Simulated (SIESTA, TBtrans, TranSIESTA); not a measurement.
# Transport through Nb chain with one Ti atom in line (relaxed at zero bias, lead layers held), part 2 of 2

How does Nb chain with one Ti atom in line (relaxed at zero bias, lead layers held) carry current as the voltage rises? The current runs along the third cell vector; the first and last atoms are layers of the leads.

SIESTA 5.4.2, TranSIESTA 5.4.2 and TBtrans 5.4.2; PBE, numerical atomic orbitals (SZP), PseudoDojo norm-conserving files converted to PSML; Green functions with half-infinite leads (the session's first sound run).

So far, transmission at the Fermi level: step 5 (T(E) at 0 V) 4.54; step 7 (bias -0.3 V) 4.50. Also open channels of the lead: step 5 6.00.

### 9. Transmission and current under bias, bias -0.6 V

This step: PBE, numerical atomic orbitals (SZP), PseudoDojo norm-conserving files converted to PSML; open system by non-equilibrium Green functions (TBtrans 5.4.2).

File TBT.fdf:

```
TS.Voltage -0.6 eV
%block TBT.k
  1 0 0 0.0
  0 1 0 0.0
  0 0 1 0.0
%endblock TBT.k
%block TBT.Contour.line
  from -2.0125 eV to 2.0125 eV
  delta 0.025 eV
  method mid-rule
%endblock TBT.Contour.line
TBT.T.Bulk true
TBT.DOS.Gf true
TBT.T.Eig 3
TBT.Elecs.Eta 0.0001 eV
TBT.DOS.A true
TBT.Current.Orb true
%include DEV.fdf
```

Command:

```console
$ OMP_NUM_THREADS=1 mpirun -n 2 tbtrans TBT.fdf > main.tbt-0.6.out
```

It took 2.1 s on 2 MPI ranks of Arm Neoverse V2, shared host; peak memory 0.19 GiB.

One spin; bias -0.6 V. Transmission against energy, zero at the mean Fermi level:

energy (eV), transmission and a bar from the least value:
```
   -2.000       1.45 
   -1.900       1.50 
   -1.800       1.56 #
   -1.700       1.58 #
   -1.600       1.58 #
   -1.500       1.58 #
   -1.400       1.55 #
   -1.300       1.71 ##
   -1.200       1.89 ###
   -1.100       2.20 #####
   -1.000       2.34 ######
   -0.900       2.47 #######
   -0.800       2.60 ########
   -0.700       2.73 #########
   -0.600       2.88 ##########
   -0.500       3.02 ###########
   -0.400       3.17 ############
   -0.300       3.32 #############
   -0.200       3.44 ##############
   -0.100       3.55 ##############
    0.000       3.78 ################
    0.100       4.00 #################
    0.200       4.21 ###################
    0.300       4.51 #####################
    0.400       4.95 ########################
    0.500       5.49 ############################
    0.600       5.83 ##############################
    0.625       5.85 ##############################
    0.700       5.77 #############################
    0.800       5.56 ############################
    0.900       5.40 ###########################
    1.000       5.34 ###########################
    1.100       5.34 ###########################
    1.200       5.27 ##########################
    1.300       4.90 ########################
    1.400       4.15 ##################
    1.500       3.46 ##############
    1.600       1.78 ##
    1.700       1.78 ##
    1.800       1.79 ##
    1.900       1.79 ##
    2.000       1.80 ##
```

The current is -177 μA for both spins, so I/V is 3.81 G0. TBtrans prints one spin, half of that. It rests on the potential of the step before, which overshoots the leads' levels, so it shares that doubt.

### 10. Self-consistent junction under bias, bias -0.9 V

This step: PBE, numerical atomic orbitals (SZP), PseudoDojo norm-conserving files converted to PSML; open system by non-equilibrium Green functions (TranSIESTA 5.4.2).

The bias moves on to -0.9 V from the last converged density.

File DEV.fdf:

```
SystemLabel DEV
NumberOfAtoms 13
NumberOfSpecies 2
%block ChemicalSpeciesLabel
  1 41 Nb
  2 22 Ti
%endblock ChemicalSpeciesLabel
LatticeConstant 1.0 Ang
%block LatticeVectors
  9.000000 0.000000 0.000000
  0.000000 9.000000 0.000000
  0.000000 0.000000 30.489200
%endblock LatticeVectors
AtomicCoordinatesFormat Ang
%block AtomicCoordinatesAndAtomicSpecies
  4.500000 4.500000 1.175000 1
  4.500000 4.500000 3.525000 1
  4.500000 4.500000 5.875000 1
  4.500000 4.500000 8.225000 1
  4.500000 4.500000 10.607419 1
  4.500000 4.500000 12.874527 1
  4.500000 4.500000 15.244606 2
  4.500000 4.500000 17.614658 1
  4.500000 4.500000 19.881798 1
  4.500000 4.500000 22.264200 1
  4.500000 4.500000 24.614200 1
  4.500000 4.500000 26.964200 1
  4.500000 4.500000 29.314200 1
%endblock AtomicCoordinatesAndAtomicSpecies
XC.Functional GGA
XC.Authors PBE
PAO.BasisSize SZP
PAO.EnergyShift 0.01 Ry
PAO.SplitNorm 0.15
Mesh.Cutoff 300 Ry
ElectronicTemperature 300 K
Spin non-polarized
MaxSCFIterations 120
SCF.MustConverge true
SCF.DM.Tolerance 0.002
SCF.H.Tolerance 0.03 eV
TS.SCF.DM.Tolerance 0.0001
TS.SCF.H.Tolerance 3.675e-04 Ry
SCF.Mixer.Method Pulay
SCF.Mixer.Weight 0.1
SCF.Mixer.History 4
WriteMullikenPop 1
%block kgrid.MonkhorstPack
  1 0 0 0.0
  0 1 0 0.0
  0 0 5 0.0
%endblock kgrid.MonkhorstPack
%block TS.Elecs
  Left
  Right
%endblock TS.Elecs
%block TS.Elec.Left
  HS ELEC.TSHS
  chemical-potential Left
  semi-inf-direction -A3
  electrode-position 1
  bulk true
  Eta 0.0001 eV
  Out-of-core true
  tbt.Out-of-core false
%endblock TS.Elec.Left
%block TS.Elec.Right
  HS ELEC.TSHS
  chemical-potential Right
  semi-inf-direction +A3
  electrode-position end -1
  bulk true
  Eta 0.0001 eV
  Out-of-core true
  tbt.Out-of-core false
%endblock TS.Elec.Right
%block TS.ChemPots
  Left
  Right
%endblock TS.ChemPots
%block TS.ChemPot.Left
  mu V/2
  contour.eq
    begin
      C-Left
      T-Left
    end
%endblock TS.ChemPot.Left
%block TS.Contour.C-Left
  part circle
  from -80.0 eV + V/2 to -10 kT + V/2
  points 40
  method g-legendre
%endblock TS.Contour.C-Left
%block TS.Contour.T-Left
  part tail
  from prev to inf
  points 10
  method g-fermi
%endblock TS.Contour.T-Left
%block TS.ChemPot.Right
  mu -V/2
  contour.eq
    begin
      C-Right
      T-Right
    end
%endblock TS.ChemPot.Right
%block TS.Contour.C-Right
  part circle
  from -80.0 eV - V/2 to -10 kT - V/2
  points 40
  method g-legendre
%endblock TS.Contour.C-Right
%block TS.Contour.T-Right
  part tail
  from prev to inf
  points 10
  method g-fermi
%endblock TS.Contour.T-Right
TS.Elecs.Neglect.Principal true
TS.Contours.Eq.Pole 2.5 eV
%block TS.Contours.nEq
  neq
%endblock TS.Contours.nEq
%block TS.Contour.nEq.neq
  part line
  from -|V|/2 - 5 kT to |V|/2 + 5 kT
  delta 0.02 eV
  method mid-rule
%endblock TS.Contour.nEq.neq
SaveElectrostaticPotential true
DM.UseSaveDM true
SolutionMethod transiesta
TS.Voltage -0.9 eV
TS.SCF.dQ.Converge false
TS.Contours.nEq.Eta 0.005 eV
```

Command:

```console
$ OMP_NUM_THREADS=1 mpirun -n 2 siesta DEV.fdf > main.scf-0.9.out
```

Wall time 48 s (2 MPI ranks); peak memory 0.82 GiB.

The potential energy less that at 0 V, bias -0.9 V oscillates, so the rows of the table below give means over windows of 1 Å about each position, cut where the curve ends. Its maxima inside the range that stand out by 2 % of the span (Å: eV): 10.0: -0.415, 11.7: -0.0705, 16.2: 0.0574, 18.7: -0.162, 21.2: 0.518, 23.2: 0.544. Its minima: 7.4: -0.488, 10.5: -0.471, 12.9: -0.629, 17.7: -0.321, 19.8: -0.953, 22.1: 0.368.

Electrostatic, mean over the points within 1.5 Å of the atoms' projections. Potential energy less that at 0 V, bias -0.9 V against z; means over each step:

z (Å), potential energy less that at 0 V, bias -0.9 V (eV) and a bar from the least value:
```
        0     -0.447 #####
        1     -0.441 #####
        2     -0.433 ######
        3     -0.425 ######
        4     -0.421 ######
        5     -0.422 ######
        6     -0.435 ######
        7     -0.472 #####
        8     -0.471 #####
        9     -0.468 #####
       10     -0.436 ######
       11     -0.291 #########
       12     -0.172 ############
       13     -0.501 ####
       14     -0.108 ##############
       15     -0.028 ################
       16      0.038 ##################
       17     -0.101 ##############
       18     -0.267 ##########
       19     -0.309 #########
       20     -0.649 
       21      0.387 ###########################
       22      0.407 ###########################
       23      0.512 ##############################
       24      0.489 #############################
       25      0.441 ############################
       26      0.427 ############################
       27      0.427 ############################
       28      0.432 ############################
       29      0.440 ############################
       30      0.448 ############################
```

The open region is not held to a fixed charge; it ends 0.027 electron under neutrality, which is small. The potential overshoots the leads' levels inside the junction.

### 11. The series together

The series side by side:

```tsv
bias (V)	excess charge of the open region (e)
-0.9	-0.027
-0.6	-0.0235
-0.3	-0.0241
```

The potential energy less that at 0 V (-0.9) oscillates, so the rows of the table below give means over windows of 1 Å about each position, cut where the curve ends. Its maxima inside the range that stand out by 2 % of the span (Å: eV): 10.0: -0.415, 11.7: -0.0705, 16.2: 0.0574, 18.7: -0.162, 21.2: 0.518, 23.2: 0.544. Its minima: 7.4: -0.488, 10.5: -0.471, 12.9: -0.629, 17.7: -0.321, 19.8: -0.953, 22.1: 0.368.

The runs together. Potential energy less that at 0 V against z; means over each step:

```tsv
z (Å)	-0.9 (eV)	-0.6 (eV)	-0.3 (eV)
0	-0.447	-0.299	-0.149
1	-0.441	-0.295	-0.148
2	-0.433	-0.290	-0.146
3	-0.425	-0.286	-0.144
4	-0.421	-0.283	-0.143
5	-0.422	-0.284	-0.144
6	-0.435	-0.293	-0.150
7	-0.472	-0.317	-0.164
8	-0.471	-0.312	-0.158
9	-0.468	-0.306	-0.157
10	-0.436	-0.287	-0.127
11	-0.291	-0.197	-0.0672
12	-0.172	-0.116	-0.0477
13	-0.501	-0.326	-0.135
14	-0.108	-0.0599	-0.0333
15	-0.0284	-0.0557	-0.0108
16	0.0385	0.0151	0.0121
17	-0.101	-0.0479	0.0703
18	-0.267	-0.130	0.0898
19	-0.309	-0.170	0.0180
20	-0.649	-0.401	0.0521
21	0.387	0.265	0.133
22	0.407	0.275	0.144
23	0.512	0.357	0.168
24	0.489	0.341	0.160
25	0.441	0.304	0.148
26	0.427	0.292	0.145
27	0.427	0.290	0.145
28	0.432	0.291	0.146
29	0.440	0.295	0.148
30	0.448	0.299	0.150
```

### 12. Transmission and current under bias, bias -0.9 V

This step: PBE, numerical atomic orbitals (SZP), PseudoDojo norm-conserving files converted to PSML; open system by non-equilibrium Green functions (TBtrans 5.4.2).

TBT.fdf, as its differences from that of step 9:

```diff
@@ -1,2 +1,2 @@
-TS.Voltage -0.6 eV
+TS.Voltage -0.9 eV
 %block TBT.k
```

Command:

```console
$ OMP_NUM_THREADS=1 mpirun -n 2 tbtrans TBT.fdf > main.tbt-0.9.out
```

Elapsed: 2.1 s, on 2 MPI ranks; peak memory 0.2 GiB.

One spin; bias -0.9 V. Transmission against energy, zero at the mean Fermi level:

```tsv
energy (eV)	transmission
-2.000	1.24
-1.900	1.34
-1.800	1.42
-1.700	1.46
-1.600	1.46
-1.500	1.42
-1.400	1.38
-1.300	1.63
-1.200	1.80
-1.100	1.88
-1.000	2.02
-0.900	2.29
-0.800	2.47
-0.700	2.64
-0.600	2.82
-0.500	2.99
-0.400	3.16
-0.300	3.31
-0.200	3.45
-0.100	3.57
0.000	3.66
0.100	3.73
0.200	4.01
0.300	4.39
0.400	5.05
0.500	5.71
0.550	5.77
0.600	5.66
0.700	5.35
0.800	5.17
0.900	5.17
1.000	5.31
1.100	5.46
1.200	5.24
1.300	4.51
1.400	3.45
1.500	1.82
1.600	1.82
1.700	1.82
1.800	1.82
1.900	1.83
2.000	1.84
```

The current is -267 μA for both spins, so I/V is 3.83 G0. TBtrans prints one spin, half of that. It rests on the potential of the step before, which overshoots the leads' levels, so it shares that doubt. By hand: Landauer's sum over the window from -0.45 to 0.45 eV: T at five even points is 3.07, 3.42, 3.66, 4.09, 5.44, Simpson's rule gives a mean of 3.82, and I ≈ 77.48 µS × 3.82 × -0.9 V = -267 μA, with sharp Fermi edges.

### 13. Side by side

Results by setting:

```tsv
bias (V)	current (A, both spins)
-0.9	-2.67e-4
-0.6	-1.77e-4
-0.3	-1.05e-4
```

The runs together. Table of transmission by energy, zero at the mean Fermi level:

```tsv
energy (eV)	-0.9	-0.6	-0.3
-2.000	1.24	1.45	1.68
-1.900	1.34	1.50	1.71
-1.800	1.42	1.56	1.74
-1.700	1.46	1.58	1.76
-1.600	1.46	1.58	1.66
-1.500	1.42	1.58	1.74
-1.400	1.38	1.55	1.76
-1.300	1.63	1.71	2.41
-1.200	1.80	1.89	2.51
-1.100	1.88	2.20	2.52
-1.000	2.02	2.34	2.55
-0.900	2.29	2.47	2.61
-0.800	2.47	2.60	2.69
-0.700	2.64	2.73	2.78
-0.600	2.82	2.88	2.89
-0.500	2.99	3.02	3.00
-0.400	3.16	3.17	3.12
-0.300	3.31	3.32	3.24
-0.200	3.45	3.44	3.36
-0.100	3.57	3.55	4.60
0.000	3.66	3.78	4.50
0.100	3.73	4.00	4.48
0.200	4.01	4.21	4.53
0.300	4.39	4.51	4.63
0.400	5.05	4.95	4.77
0.500	5.71	5.49	4.98
0.550	5.77	5.71	5.12
0.600	5.66	5.83	5.27
0.625	5.58	5.85	5.35
0.700	5.35	5.77	5.59
0.800	5.17	5.56	5.83
0.850	5.15	5.47	5.85
0.900	5.17	5.40	5.80
1.000	5.31	5.34	5.54
1.100	5.46	5.34	5.19
1.200	5.24	5.27	4.83
1.300	4.51	4.90	4.45
1.400	3.45	4.15	4.00
1.500	1.82	3.46	3.49
1.600	1.82	1.78	3.17
1.700	1.82	1.78	3.69
1.800	1.82	1.79	1.72
1.900	1.83	1.79	1.72
2.000	1.84	1.80	1.73
```

### 14. Current against voltage

This step: PBE, numerical atomic orbitals (SZP), PseudoDojo norm-conserving files converted to PSML; open system by non-equilibrium Green functions (SIESTA post-processed).

The currents of all voltages are gathered, beside the estimate that a fixed zero-bias T(E) would give.

The current through one cell, both spins by bias:

```tsv
bias (V)	self-consistent (μA)	from the zero-bias transmission (μA)
0.000	0	0
-0.300	-105	-105
-0.600	-177	-204
-0.900	-267	-296
```

### 15. The electrode run with other settings

This step: PBE, numerical atomic orbitals (SZP), PseudoDojo norm-conserving files converted to PSML; periodic bulk run (SIESTA 5.4.2).

System of this step: principal layer of the lead. The cell holds 4 atoms: 4 Nb. Cell: a = 9.000 Å, b = 9.000 Å, c = 8.648 Å, α = 90.0°, β = 90.0°, γ = 90.0°. Vacuum lies along a and b. The structure's axis is c.

File ELEC.fdf:

```
SystemLabel ELEC
NumberOfAtoms 4
NumberOfSpecies 2
%block ChemicalSpeciesLabel
  1 41 Nb
  2 22 Ti
%endblock ChemicalSpeciesLabel
LatticeConstant 1.0 Ang
%block LatticeVectors
  9.000000 0.000000 0.000000
  0.000000 9.000000 0.000000
  0.000000 0.000000 8.648000
%endblock LatticeVectors
AtomicCoordinatesFormat Ang
%block AtomicCoordinatesAndAtomicSpecies
  4.500000 4.500000 1.175000 1
  4.500000 4.500000 3.525000 1
  4.500000 4.500000 5.875000 1
  4.500000 4.500000 8.225000 1
%endblock AtomicCoordinatesAndAtomicSpecies
XC.Functional GGA
XC.Authors PBE
PAO.BasisSize SZP
PAO.EnergyShift 0.01 Ry
PAO.SplitNorm 0.15
Mesh.Cutoff 300 Ry
ElectronicTemperature 300 K
Spin non-polarized
MaxSCFIterations 60
SCF.MustConverge true
SCF.DM.Tolerance 0.0001
SCF.H.Tolerance 0.001 eV
SCF.Mixer.Method Pulay
SCF.Mixer.Weight 0.1
SCF.Mixer.History 10
WriteMullikenPop 1
%block kgrid.MonkhorstPack
  1 0 0 0.0
  0 1 0 0.0
  0 0 32 0.0
%endblock kgrid.MonkhorstPack
Diag.ParallelOverK true
TS.HS.Save true
```

Command:

```console
$ OMP_NUM_THREADS=1 mpirun -n 2 siesta ELEC.fdf > main.v0.lead.out
```

The job ended after 11 s (2 MPI ranks; peak memory 0.49 GiB).

The run finished. A setting was moved off its sound value on purpose, so it serves as a test and not as the result.

The fault put into the input: an electrode period that doesn't match its atoms (period = 8.648).

The electrode cell no longer repeats the junction's end layers, so its self-energy belongs to another crystal; the period must be that of the atoms.

### 16. The junction at zero bias, case period 8.648 Å

This step: PBE, numerical atomic orbitals (SZP), PseudoDojo norm-conserving files converted to PSML; open system by non-equilibrium Green functions (TranSIESTA 5.4.2).

System of this step: Nb chain with one Ti atom in line as built, then relaxed. The cell holds 13 atoms: 12 Nb and 1 Ti. Cell: a = 9.000 Å, b = 9.000 Å, c = 30.489 Å, α = 90.0°, β = 90.0°, γ = 90.0°. Regions: left electrode layer, 4 atoms (4 Nb); scattering region, 5 atoms (4 Nb and 1 Ti); right electrode layer, 4 atoms (4 Nb). Vacuum lies along a and b. The structure's axis is c.

Changed here: period 8.648 Å.

DEV.fdf, as its differences from that of step 10:

```diff
@@ -37,3 +37,3 @@
 Spin non-polarized
-MaxSCFIterations 120
+MaxSCFIterations 60
 SCF.MustConverge true
@@ -42,6 +42,6 @@
 TS.SCF.DM.Tolerance 0.0001
-TS.SCF.H.Tolerance 3.675e-04 Ry
+TS.SCF.H.Tolerance 2.205e-04 Ry
 SCF.Mixer.Method Pulay
 SCF.Mixer.Weight 0.1
-SCF.Mixer.History 4
+SCF.Mixer.History 10
 WriteMullikenPop 1
@@ -134,3 +134,3 @@
 SolutionMethod transiesta
-TS.Voltage -0.9 eV
+TS.Voltage 0 eV
 TS.SCF.dQ.Converge false
```

Command:

```console
$ OMP_NUM_THREADS=1 mpirun -n 2 siesta DEV.fdf > main.v0.scf0.out
```

Wall time 73 s (2 MPI ranks); peak memory 0.81 GiB.

The run finished; it serves as a test, and its numbers are not taken as the result.

Side by side:

```tsv
quantity	this run	sound run	difference
excess charge of the open region (e)	-0.741	-0.0239	-0.717
```

One result that differs is the excess charge of the open region, -0.741 e against -0.0239 e.

### 17. T(E) at 0 V, case period 8.648 Å

This step: PBE, numerical atomic orbitals (SZP), PseudoDojo norm-conserving files converted to PSML; open system by non-equilibrium Green functions (TBtrans 5.4.2).

TBT.fdf, as its differences from that of step 12:

```diff
@@ -1,2 +1,2 @@
-TS.Voltage -0.9 eV
+TS.Voltage 0 eV
 %block TBT.k
```

Command:

```console
$ OMP_NUM_THREADS=1 mpirun -n 2 tbtrans TBT.fdf > main.v0.tbt0.out
```

Wall time 1.9 s (2 MPI ranks); peak memory 0.2 GiB.

The run finished; it serves as a test, and its numbers are not taken as the result.

The two runs compared:

```tsv
quantity	this run	sound run	difference
transmission at the Fermi level	0.51507	4.5387	-4.02
open channels of the lead	2.9962	5.9966	-3.00
conductance (G₀)	0.68785	4.5326	-3.84
thermopower (μV/K)	75.999	-0.68953	76.7
```

The thermopower changes sign: 76.0 μV/K against -0.690 μV/K.

### 18. Results

```json
{
 "conductance, first run": "4.53 G₀",
 "largest force component left on a free atom in the relaxation shown, at its settings": "0.0161 eV/Å",
 "current at -0.9 V, first run": "-267 μA"
}
```

The junction conducts 4.53 G0 at zero bias and carries -267 μA at -0.9 V. The junction passes 76 % of what the lead's channels allow. At -0.9 V the self-consistent current is 0.90 times what the zero-bias transmission gives. Under bias the potential overshoots the leads' levels inside the junction. No spin polarisation was allowed, although thin structures of Nb and Ti can carry moments. The leads are evenly spaced chains of single atoms, an idealisation: real ones can dimerise or buckle, and some carry moments. Of the session's 16 records, 2 are not shown: repeated electrode runs and relaxations, cycles of the same form as earlier ones, some side tests of settings, or summaries that rest on unsound runs.

[Logs are printed without paths, hosts, clocks, repeated set-up lines and the standing remarks that a program may print on its own settings, such as how far it seeks lower states.]

[Hosts, paths, dates, database ids (printed as entryN), source tags and the programs' standing remarks are cut or masked in the printed files.]
